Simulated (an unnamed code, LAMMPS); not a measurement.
# Glassy 63GeO2-37SiO2 (mol %) (105 atoms): from LDA to hybrid functionals, part 2 of 3

Wanted: a ladder of functionals for glassy 63GeO2-37SiO2 (mol %) (105 atoms) at one geometry.

unnamed code; Kohn-Sham DFT, PBE, PAW (set soft_2), plane waves.

The cell: 22 Ge, 13 Si and 70 O. The quench rate of 25 K/ps is many orders above laboratory rates. The network of bonds at the start is that of the classical potential that made the cell. Only the Γ point is sampled, in a cell whose shortest periodic width is 12 Å.

So far. Step 3 (Plane-wave single point): The r.m.s. force component of 0.81 eV/Å and the pressure of 4.2 GPa set the scale for the differences below.

## Step 4: Functional HSE06

HSE06 mixes in a quarter of exact exchange at short range, which counters self-interaction, at a higher cost.

This step: Kohn-Sham DFT, HSE06, PAW (set soft_2), plane waves (unnamed code).

The input, input.yaml:

```yaml
crystal:
  lattice:
    - [11.99641, 0.0, 0.0]
    - [0.0, 11.99641, 0.0]
    - [0.0, 0.0, 11.99641]
  atoms:
    [... the 105 atom lines of step 3 ...]
kpoints:
  mp_grid: { grid: [1, 1, 1] }
hamiltonian:
  xc: hse06
scf:
  occupations: { method: fixed }
output:
  forces: true
  stress: true
  populations: true
  dos:
    method: { smearing: { sigma: 0.08 } }
    de: 0.1
    projected: { site_lists: { Ge: [Ge], O: [O], Si: [Si] } }
  eigenvalues: true
```

Launch:

```
> dft run input.yaml --threads 4 --pin off --max-ram 8192MiB --backend cpu --events-out ev --progress --plain --runs-dir out
```

Numbers of over 12 decimals in the logs are rounded to 6 here.

Log:

```text
Warning: output.stress: scf.convergence.dr2_threshold = 1e-7 eV (the SCF's general default) is looser than the 1.6e-9 eV advised for a printed stress (1e-10 eV for each atom of the cell: 105, of which 16 are counted). What an SCF threshold leaves in a stress goes as its square root, and in the free energy as the threshold itself, and one threshold admits the most on a small cell: [...]
Warning: output.stress: scf.exx.energy_threshold = 1e-6 eV is looser than the 1.6e-7 eV advised for a stress under a hybrid functional (1e-8 eV for each atom of the cell: 105, of which 16 are counted). Every SCF of the exchange loop can meet its threshold on dr2 while the loop round them stops early: [...]
[...]
davidson cushion auto → on  (no smearing: the cushion is to keep the highest requested band from converging to the state above it; pin scf.eigensolver.cushion to override)
Crystal: 105 atoms, lattice volume = 1726.450 Å³
Basis set: ecut = 420 eV, 33641 PW (Γ), exchange–correlation on 162×162×162 points (8 copies of the dense FFT grid, shifted against one another)
Bands: 495, of which v1, the nominal top of the filled ones, is band 390 counted from 1 (389 counted from 0)
Symmetry: 1 space group operations
[...]
k-points: 1
[...]
SCF iter   1: F=—  HF=-142498.740852 eV  |F-HF|=—  |Δ(HF+E_count)|=         —  Δρ=2.96e-3  dr2=2.39e-1  ethr=1.77e-3  ⟨swp⟩=11.0  Hψ=2549  notcnv=0
[...]
SCF iter   5: F=-142498.716852 eV  HF=-142498.716856 eV  |F-HF|=4.29e-6  |Δ(HF+E_count)|=   7.88e-4  Δρ=1.53e-4  dr2=2.61e-4  ethr=1.88e-7  ⟨swp⟩=4.0  Hψ=1395  notcnv=0
SCF 1 stopped early in 5 iterations: F = -142498.716852 eV  dr2 = 2.61e-4
[...]
Exchange kernel: α = 0.2500, screened, ω = 0.2079 Å⁻¹, Wigner–Seitz truncation, v(0) = 979.1791 eV·Å³, q-mesh 1×1×1, nearest image of the exchange supercell L = 12.00 Å, pair-density grid 60×60×60, without the augmentation charges, whose exchange is taken in its separable form (sized by the pseudopotential files, [...]
Frozen-core exchange: fock
SCF iter   1: F=—  HF=-142517.469304 eV  |F-HF|=—  |Δ(HF+E_count)|=         —  Δρ=9.10e-3  dr2=8.33e-1  ethr=3.34e-7  ⟨swp⟩=11.0  Hψ=2959  notcnv=0
[...]
SCF iter   6: F=—  HF=-142517.373610 eV  |F-HF|=—  |Δ(HF+E_count)|=   5.15e-4  Δρ=8.26e-5  dr2=1.63e-4  ethr=1.42e-8  ⟨swp⟩=2.0  Hψ=2497  notcnv=0
SCF iter   7: F=-142517.373569 eV  HF=-142517.373576 eV  |F-HF|=6.36e-6  |Δ(HF+E_count)|=   3.43e-5  Δρ=2.20e-5  dr2=5.88e-5  ethr=1.42e-8  ⟨swp⟩=4.0  Hψ=1232  notcnv=0
SCF 2 stopped early in 7 iterations: F = -142517.373569 eV  dr2 = 5.88e-5
  Residual-converged pass: ⟨swp⟩=3.0  Hψ=1370  notcnv=0  max |occ|·‖R‖ = 6.3e-6 eV (tolerance 6.7e-6 eV)  dr2=5.87e-5  dr2_onsite=5.12e-7  max |Δocc| = 0.0e0
hybrid outer 1: dexx = +3.360e-1 eV, tail = 1.11e-3 eV
[...]
Frozen-core exchange: fock
SCF iter   1: F=—  HF=-142517.374458 eV  |F-HF|=—  |Δ(HF+E_count)|=         —  Δρ=6.58e-5  dr2=6.49e-5  ethr=7.11e-7  ⟨swp⟩=6.0  Hψ=1218  notcnv=0
[...]
SCF iter   5: F=—  HF=-142517.374465 eV  |F-HF|=—  |Δ(HF+E_count)|=   9.91e-8  Δρ=1.79e-6  dr2=3.92e-8  ethr=1.10e-11  ⟨swp⟩=13.0  Hψ=1705  notcnv=0
SCF iter   6: F=-142517.374465 eV  HF=-142517.374465 eV  |F-HF|=7.22e-9  |Δ(HF+E_count)|=   8.03e-9  Δρ=6.93e-7  dr2=7.77e-9  ethr=4.90e-12  ⟨swp⟩=4.0  Hψ=1343  notcnv=0
SCF 3 converged in 6 iterations: F = -142517.374465 eV  dr2 = 7.77e-9
[...]
hybrid outer 2: dexx = +7.671e-6 eV, tail = 1.26e-7 eV, Δε = 3.55e-3 eV (about 5.87e-5 eV left of the loop's levels), ΔF = 4.69e-3 eV/Å (tail 3.51e-4)
[...]
Frozen-core exchange: fock
SCF iter   1: F=—  HF=-142517.374464 eV  |F-HF|=—  |Δ(HF+E_count)|=         —  Δρ=1.15e-6  dr2=1.66e-8  ethr=8.05e-11  ⟨swp⟩=12.0  Hψ=1432  notcnv=0
[...]
SCF iter   2: F=-142517.374464 eV  HF=-142517.374464 eV  |F-HF|=2.27e-9  |Δ(HF+E_count)|=   4.54e-9  Δρ=4.54e-7  dr2=3.24e-9  ethr=7.15e-12 (applied; sched 2.07e-12)  ⟨swp⟩=3.0  Hψ=1201  notcnv=0
SCF 4 converged in 2 iterations: F = -142517.374464 eV  dr2 = 3.24e-9
[...]
the search or the solves at the SCF's close seem to have found levels that the self-consistency loop had missed (the run counts 1). By its estimate they hold under 1e-12 electrons; where the run keeps them, the occupations were computed again with them
hybrid SCF converged: 3 outer / 15 inner (+5 warm-up), last move |dexx| = 4.62e-9 eV, tail = 7.16e-9 eV
Stability not checked: this state was not tested for a lower state beside it, because the functional holds exact exchange (a hybrid, or Hartree-Fock), whose exchange loop this test does not read (fock_operator; see scf.lower_state_search)
Free energy (F): -142517.374464 eV
Frozen-core exchange: fock
[...]
Internal energy: -142517.374464 eV  (E = F + TS)
E sigma→0 (E₀):  -142517.374464 eV
Fermi energy:    1.282265 eV
[...]
Σ components = -142517.374464   (vs F -142517.374464, Δ=0.00e0)
--- Forces (eV/Å), atoms counted from 1 ---
  atom   1  Ge    -0.30345574    -0.51610263     1.24446744
  atom   2  Ge    -1.15161987     0.30173384     0.15574526
  atom   3  Ge    -1.49657342    -0.72051563     0.67741601
  atom   4  Ge    -1.78566530    -1.22545521     0.53293412
[...]
atom 105  O      0.19480127     0.62844339    -0.23014357
  max |Σ_I F_I| component: 4.48e-4 eV/Å
--- Stress (GPa, compression-positive) ---
        0.136246       0.148182       0.278674
        0.148181      -0.173420      -1.063565
        0.278675      -1.063565      -1.850382
  P = ⅓ Tr σ = -0.6292 GPa (-6.292 kbar)
--- Band table (eV) ---
[...]
--- Löwdin populations: 105 sites ---
  site symbol       q [e]
     0     Ge     12.2224
     1     Ge     12.2351
     2     Ge     12.2173
[...]
104      O      6.8614
  spilling = 0.007617 (of n_electrons = 780.000000)
```

Elapsed: 12 min, on 4 threads of Intel Xeon Platinum 8259CL at 2.50GHz (Skylake/Cascade Lake), shared host; peak memory 6.5 GiB; 45 min of CPU time.

The program notes that the exchange threshold is loose for the stress and the SCF threshold is loose for the stress.

Forces differ from the reference by 165 meV/Å r.m.s., 20 % of their size; the pressure by -4.9 GPa and the gap by +1.7 eV. It took 12 min and 20 cycles; the reference's time can't be set against it, since the two runs asked for unlike analyses.

Read from the output:

- free energy: -142517.3745 eV
- free energy per atom: -1357.3083 eV/atom
- SCF cycles: 20
- pressure: -0.6292 GPa
- r.m.s. force component: 0.7517 eV/Å
- longest force: 2.792 eV/Å
- Fermi energy: 1.282 eV
- gap (highest filled to lowest empty level): 3.416 eV
- spilling of the projection: 0.007617

Length of the force by element and coordination:

```tsv
element	coordination	atoms	mean length of the force (eV/Å)	spread	least	most
Ge	all	22	1.47	0.608	0.351	2.37
Ge	4	21	1.48	0.620	0.351	2.37
Ge	5	1	1.22	0	1.22	1.22
O	all	70	0.988	0.325	0.391	2.09
Si	all	13	1.77	0.688	0.484	2.79
Si	3	1	1.64	0	1.64	1.64
Si	4	12	1.78	0.715	0.484	2.79
```

Löwdin charges by element and coordination (they lack the spilled electrons, 0.057 e an atom on average):

```tsv
element	coordination	atoms	mean charge (e)	spread	least	most
Ge	all	22	1.77	0.0214	1.70	1.80
Ge	4	21	1.77	0.0171	1.73	1.80
Ge	5	1	1.70	0	1.70	1.70
O	all	70	-0.816	0.0165	-0.861	-0.772
Si	all	13	1.86	0.0327	1.84	1.97
Si	3	1	1.97	0	1.97	1.97
Si	4	12	1.85	0.0111	1.84	1.87
```

Density of states as counts of states in windows of 1 eV (from the Fermi level), total and the larger projections:

```tsv
from (eV)	to (eV)	total	O p	Ge p
-10	-9	14.1	9.1	0.5
-9	-8	18.9	12.8	1.2
-8	-7	18.9	13.5	1.7
-7	-6	40.7	30.9	5.1
-6	-5	33.7	26.2	5.4
-5	-4	24.2	20.7	1.0
-4	-3	68.3	61.1	2.4
-3	-2	85.7	80.9	1.5
-2	-1	80.5	78.0	0.8
-1	0	15.8	15.4	0.2
0	1	1.4	1.3	0.0
1	3	0.0	0.0	0.0
3	4	2.0	0.2	0.1
4	5	3.1	0.3	0.3
```

The curve was stored every 0.10 eV, coarse against its broadening of 0.08 eV, so these counts are rough.

With fixed occupations the program's Fermi level is the highest filled level; weight inside the gap is the broadening of levels at its edges.

Between -26 and -10 eV lie 167 more states.

The stored curve holds about 569 of the 780 electrons; the rest, give or take the few that broadening carries across the Fermi level, lie in deeper levels below its range.

The levels nearest the highest filled one (over half full), pooled over k-points and spins:

```tsv
level less the highest filled one (eV)	occupation
-0.809	2
-0.635	2
-0.6	2
-0.535	2
-0.308	2
0	2
3.42	0
4.25	0
4.97	0
5.30	0
5.54	0
5.85	0
```

## Step 5: Functional r2SCAN (500 eV)

The meta-GGA r2SCAN uses the kinetic energy density as well as the density and its gradient. Besides, the cutoff goes from 420 to 500 eV.

This step: Kohn-Sham DFT, r2SCAN, PAW (set soft_2), plane waves (unnamed code).

Changes to input.yaml since step 4:

```diff
@@ -10,3 +10,3 @@
 hamiltonian:
-  xc: hse06
+  xc: r2scan
 scf:
```

Log:

```text
[...]
Crystal: 105 atoms, lattice volume = 1726.450 Å³
Basis set: ecut = 500 eV, 43819 PW (Γ), exchange–correlation on 360×360×360 points (64 copies of the dense FFT grid, shifted against one another)
Bands: 495, of which v1, the nominal top of the filled ones, is band 390 counted from 1 (389 counted from 0)
Symmetry: 1 space group operations
[...]
k-points: 1
[...]
SCF iter   1: F=—  HF=-142804.961181 eV  |F-HF|=—  |Δ(HF+E_count)|=         —  Δρ=8.49e-3  dr2=1.02e0  dr2_τ=7.26e0  ethr=1.77e-3  ⟨swp⟩=5.0  Hψ=1830  notcnv=0  defer=103
[...]
SCF iter   9: F=—  HF=-142806.775882 eV  |F-HF|=—  |Δ(HF+E_count)|=   1.52e-6  Δρ=3.72e-6  dr2=2.33e-7  dr2_τ=2.29e-8  ethr=1.29e-10  ⟨swp⟩=2.0  Hψ=785  notcnv=0  defer=100
SCF iter  10: F=-142806.775883 eV  HF=-142806.775882 eV  |F-HF|=3.40e-8  |Δ(HF+E_count)|=   1.12e-7  Δρ=9.63e-7  dr2=1.91e-8  dr2_τ=1.82e-9  ethr=1.28e-11  ⟨swp⟩=18.0  Hψ=2792  notcnv=0
SCF 1 converged in 10 iterations: F = -142806.775883 eV  dr2 = 1.91e-8
[...]
SCF converged after 10 iterations
Free energy (F): -142806.775883 eV
[...]
Internal energy: -142806.775883 eV  (E = F + TS)
E sigma→0 (E₀):  -142806.775883 eV
Fermi energy:    2.118655 eV
[...]
Σ components = -142806.775883   (vs F -142806.775883, Δ=0.00e0)
--- Forces (eV/Å), atoms counted from 1 ---
  atom   1  Ge    -0.29300478    -0.51934147     1.22288119
  atom   2  Ge    -1.13822967     0.26246023     0.15053619
  atom   3  Ge    -1.48785684    -0.69999307     0.71066099
  atom   4  Ge    -1.72963672    -1.20220071     0.52343260
[...]
atom 105  O      0.17465856     0.65650931    -0.25596949
  max |Σ_I F_I| component: 1.92e-4 eV/Å
--- Stress (GPa, compression-positive) ---
        0.186341       0.153917       0.274534
        0.153919      -0.117650      -1.059008
        0.274535      -1.059011      -1.778437
  P = ⅓ Tr σ = -0.5699 GPa (-5.699 kbar)
--- Band table (eV) ---
[...]
--- Löwdin populations: 105 sites ---
  site symbol       q [e]
     0     Ge     12.2366
     1     Ge     12.2497
     2     Ge     12.2316
[...]
104      O      6.8611
  spilling = 0.007519 (of n_electrons = 780.000000)
```

It took 89 s on 4 threads; peak memory 5.1 GiB; 5.6 min of CPU time.

Forces differ from the reference by 139 meV/Å r.m.s., 17 % of their size; the pressure by -4.8 GPa and the gap by +0.60 eV. It took 89 s and 10 cycles; the reference's time can't be set against it, since the two runs asked for unlike analyses.

## Step 6: Functional LDA

LDA has no gradient correction and tends to overbind.

This step: Kohn-Sham DFT, LDA, PAW (set soft_2), plane waves (unnamed code).

Changes to input.yaml since step 5:

```diff
@@ -10,3 +10,3 @@
 hamiltonian:
-  xc: r2scan
+  xc: lda
 scf:
```

Log:

```text
[...]
Crystal: 105 atoms, lattice volume = 1726.450 Å³
Basis set: ecut = 420 eV, 33641 PW (Γ)
Bands: 495, of which v1, the nominal top of the filled ones, is band 390 counted from 1 (389 counted from 0)
Symmetry: 1 space group operations
[...]
k-points: 1
[...]
SCF iter   1: F=—  HF=-139551.025757 eV  |F-HF|=—  |Δ(HF+E_count)|=         —  Δρ=1.31e-2  dr2=2.77e0  ethr=1.77e-3  ⟨swp⟩=5.0  Hψ=1830  notcnv=0  defer=103
[...]
SCF iter  10: F=—  HF=-139550.208950 eV  |F-HF|=—  |Δ(HF+E_count)|=   5.65e-7  Δρ=2.98e-6  dr2=1.50e-7  ethr=1.28e-11  ⟨swp⟩=17.0  Hψ=2738  notcnv=0
SCF iter  11: F=-139550.208950 eV  HF=-139550.208950 eV  |F-HF|=1.34e-8  |Δ(HF+E_count)|=   5.10e-8  Δρ=1.24e-6  dr2=2.67e-8  ethr=1.28e-11  ⟨swp⟩=4.0  Hψ=1471  notcnv=0
SCF 1 converged in 11 iterations: F = -139550.208950 eV  dr2 = 2.67e-8
[...]
SCF converged after 11 iterations
Free energy (F): -139550.208950 eV
[...]
Internal energy: -139550.208950 eV  (E = F + TS)
E sigma→0 (E₀):  -139550.208950 eV
Fermi energy:    2.144850 eV
[...]
Σ components = -139550.208950   (vs F -139550.208950, Δ=0.00e0)
--- Forces (eV/Å), atoms counted from 1 ---
  atom   1  Ge    -0.28658267    -0.51775020     1.19889894
  atom   2  Ge    -1.12566896     0.24663526     0.13610252
  atom   3  Ge    -1.47202977    -0.68706184     0.71349452
  atom   4  Ge    -1.69936874    -1.17114657     0.51281212
[...]
atom 105  O      0.12428427     0.56098113    -0.24008494
  max |Σ_I F_I| component: 3.56e-4 eV/Å
--- Stress (GPa, compression-positive) ---
       -1.571975       0.153652       0.288206
        0.153652      -1.880223      -1.015036
        0.288206      -1.015036      -3.513188
  P = ⅓ Tr σ = -2.3218 GPa (-23.218 kbar)
--- Band table (eV) ---
[...]
--- Löwdin populations: 105 sites ---
  site symbol       q [e]
     0     Ge     12.3656
     1     Ge     12.3785
     2     Ge     12.3610
[...]
104      O      6.8000
  spilling = 0.007603 (of n_electrons = 780.000000)
```

Run time: 39 s. Hardware: 4 threads; peak memory 2.4 GiB.

Forces differ from the reference by 195 meV/Å r.m.s., 24 % of their size; the pressure by -6.6 GPa and the gap by -0.090 eV.

## Step 7: Functional PBEsol

PBEsol restores the gradient expansion of exchange for slowly varying densities and usually gives shorter bonds in solids than PBE.

This step: Kohn-Sham DFT, PBEsol, PAW (set soft_2), plane waves (unnamed code).

Changes to input.yaml since step 6:

```diff
@@ -10,3 +10,3 @@
 hamiltonian:
-  xc: lda
+  xc: pbesol
 scf:
```

Log:

```text
[...]
Crystal: 105 atoms, lattice volume = 1726.450 Å³
Basis set: ecut = 420 eV, 33641 PW (Γ), exchange–correlation on 162×162×162 points (8 copies of the dense FFT grid, shifted against one another)
Bands: 495, of which v1, the nominal top of the filled ones, is band 390 counted from 1 (389 counted from 0)
Symmetry: 1 space group operations
[...]
k-points: 1
[...]
SCF iter   1: F=—  HF=-140940.048498 eV  |F-HF|=—  |Δ(HF+E_count)|=         —  Δρ=1.13e-2  dr2=1.75e0  ethr=1.77e-3  ⟨swp⟩=5.0  Hψ=1830  notcnv=0  defer=103
[...]
SCF iter   9: F=—  HF=-140939.564335 eV  |F-HF|=—  |Δ(HF+E_count)|=   1.13e-6  Δρ=3.98e-6  dr2=2.58e-7  ethr=4.64e-10  ⟨swp⟩=2.0  Hψ=781  notcnv=0  defer=100
SCF iter  10: F=-140939.564335 eV  HF=-140939.564335 eV  |F-HF|=5.97e-9  |Δ(HF+E_count)|=   3.45e-7  Δρ=2.16e-6  dr2=7.38e-8  ethr=1.28e-11  ⟨swp⟩=18.0  Hψ=2739  notcnv=0
SCF 1 converged in 10 iterations: F = -140939.564335 eV  dr2 = 7.38e-8
[...]
SCF converged after 10 iterations
Free energy (F): -140939.564335 eV
[...]
Internal energy: -140939.564335 eV  (E = F + TS)
E sigma→0 (E₀):  -140939.564335 eV
Fermi energy:    2.417795 eV
[...]
Σ components = -140939.564335   (vs F -140939.564335, Δ=0.00e0)
--- Forces (eV/Å), atoms counted from 1 ---
  atom   1  Ge    -0.26104521    -0.52334969     1.19513707
  atom   2  Ge    -1.13060395     0.25993888     0.12541792
  atom   3  Ge    -1.46318003    -0.69920413     0.71525460
  atom   4  Ge    -1.72786506    -1.16678070     0.43677498
[...]
atom 105  O      0.14763778     0.72513536    -0.28752020
  max |Σ_I F_I| component: 4.12e-5 eV/Å
--- Stress (GPa, compression-positive) ---
        2.074625       0.155485       0.286182
        0.155485       1.730189      -1.018342
        0.286183      -1.018342       0.214323
  P = ⅓ Tr σ = 1.3397 GPa (13.397 kbar)
--- Band table (eV) ---
[...]
--- Löwdin populations: 105 sites ---
  site symbol       q [e]
     0     Ge     12.3391
     1     Ge     12.3524
     2     Ge     12.3346
[...]
104      O      6.8111
  spilling = 0.007588 (of n_electrons = 780.000000)
```

Elapsed: 36 s, on 4 threads; peak memory 2.5 GiB; 2.2 min of CPU time.

Forces differ from the reference by 94 meV/Å r.m.s., 12 % of their size; the pressure by -2.9 GPa and the gap by -0.023 eV.

## Step 8: A run with a doubtful setting

The input is spoilt on purpose; the run shows how that looks.

This step: Kohn-Sham DFT, PBE, PAW (set soft_2), localised support functions (normal) (unnamed code).

input.yaml, the sections that differ from step 7:

```yaml
hamiltonian:
  xc: pbe
scf:
  occupations: { method: fixed }
  eigensolver: { kind: { support_functions: { accuracy: normal } } }
  max_iter: 50
output:
  forces: true
# crystal, kpoints: as in step 7
```

Log:

```text
Error: YAML parse error: error: line 118 column 47: unknown variant `normal`, expected one of low, medium, high
   --> <input>:118:47
    |
116 | scf:
117 |   occupations: { method: fixed }
118 |   eigensolver: { kind: { support_functions: { accuracy: normal } } }
    |                                               ^ unknown variant `normal`, expected one of low, medium, high
119 |   max_iter: 50
120 | output:
    |
```

Elapsed: 0.04 s, on 4 threads; peak memory 0.032 GiB.

The run ended with an error.

The program's message: “Error: YAML parse error: error: line 118 column 47: unknown variant `normal`, expected one of low, medium, high”

The fault in the input: an unknown accuracy word (support_functions.accuracy = "normal"). The fix is to type low, medium or high.

## Step 9: Changed: basis.xc_grid = 2 and total_charge = -1

Changed here: basis.xc_grid = 2 and total_charge = -1.

This step: Kohn-Sham DFT, PBE, PAW (set soft_2), plane waves (unnamed code).

input.yaml, the sections that differ from step 8:

```yaml
scf:
  occupations: { method: fixed }
output:
  forces: true
  stress: true
  populations: true
  dos:
    method: { smearing: { sigma: 0.08 } }
    de: 0.1
    projected: { site_lists: { Ge: [Ge], O: [O], Si: [Si] } }
  eigenvalues: true
basis:
  xc_grid: 2
total_charge: -1
# crystal, kpoints, hamiltonian: as in step 8
```

Log:

```text
Error: inconsistent input (scf.occupations.method, magnetization): a σ = 0 step fill (method: fixed, or a smearing width below the step floor) cannot realise an odd electron count (781) without a locked total moment — the per-k integer fill puts the same N_el/2 bands in each spin channel; [...]
```

It took 0.09 s on 4 threads; peak memory 0.098 GiB.

The run ended with an error.

The program's message: “Error: inconsistent input (scf.occupations.method, magnetization): a σ = 0 step fill (method: fixed, or a smearing width below the step floor) cannot realise an odd electron count (781) without a lock …”

Runs without a result: basis.xc_grid = 2 and total_charge = -1 (refused).

## Step 10: Cost against change

Differences are against the plane-wave reference (Kohn-Sham DFT, PBE, PAW (set soft_2), plane waves), whose r.m.s. force component is 0.813 eV/Å. Times are for 4 threads of Intel Xeon Platinum 8259CL at 2.50GHz (Skylake/Cascade Lake), shared host. The reference's time includes grids, which some other runs skip.

```tsv
run	Δ force, r.m.s. (meV/Å)	share of r.m.s. force (%)	Δ pressure (GPa)	Δ gap (eV)	cycles	time	host memory (GiB)
reference	-	-	-	-	10	45 s	2.5
functional HSE06	165	20.3	-4.87	1.72	20	12 min	6.5
functional r2SCAN (500 eV)	139	17.1	-4.81	0.601	10	89 s	5.1
functional LDA	195	24.0	-6.56	-0.0905	11	39 s	2.4
functional PBEsol	94.0	11.6	-2.90	-0.0226	10	36 s	2.5
```

(Part 2 of 3 ends here.)

[Logs are printed without paths, hosts, clocks, repeated set-up lines and the standing remarks that a program may print on its own settings, such as how far it seeks lower states.]

[Hosts, paths, dates, database ids (printed as entryN), source tags and the programs' standing remarks are cut or masked in the printed files.]
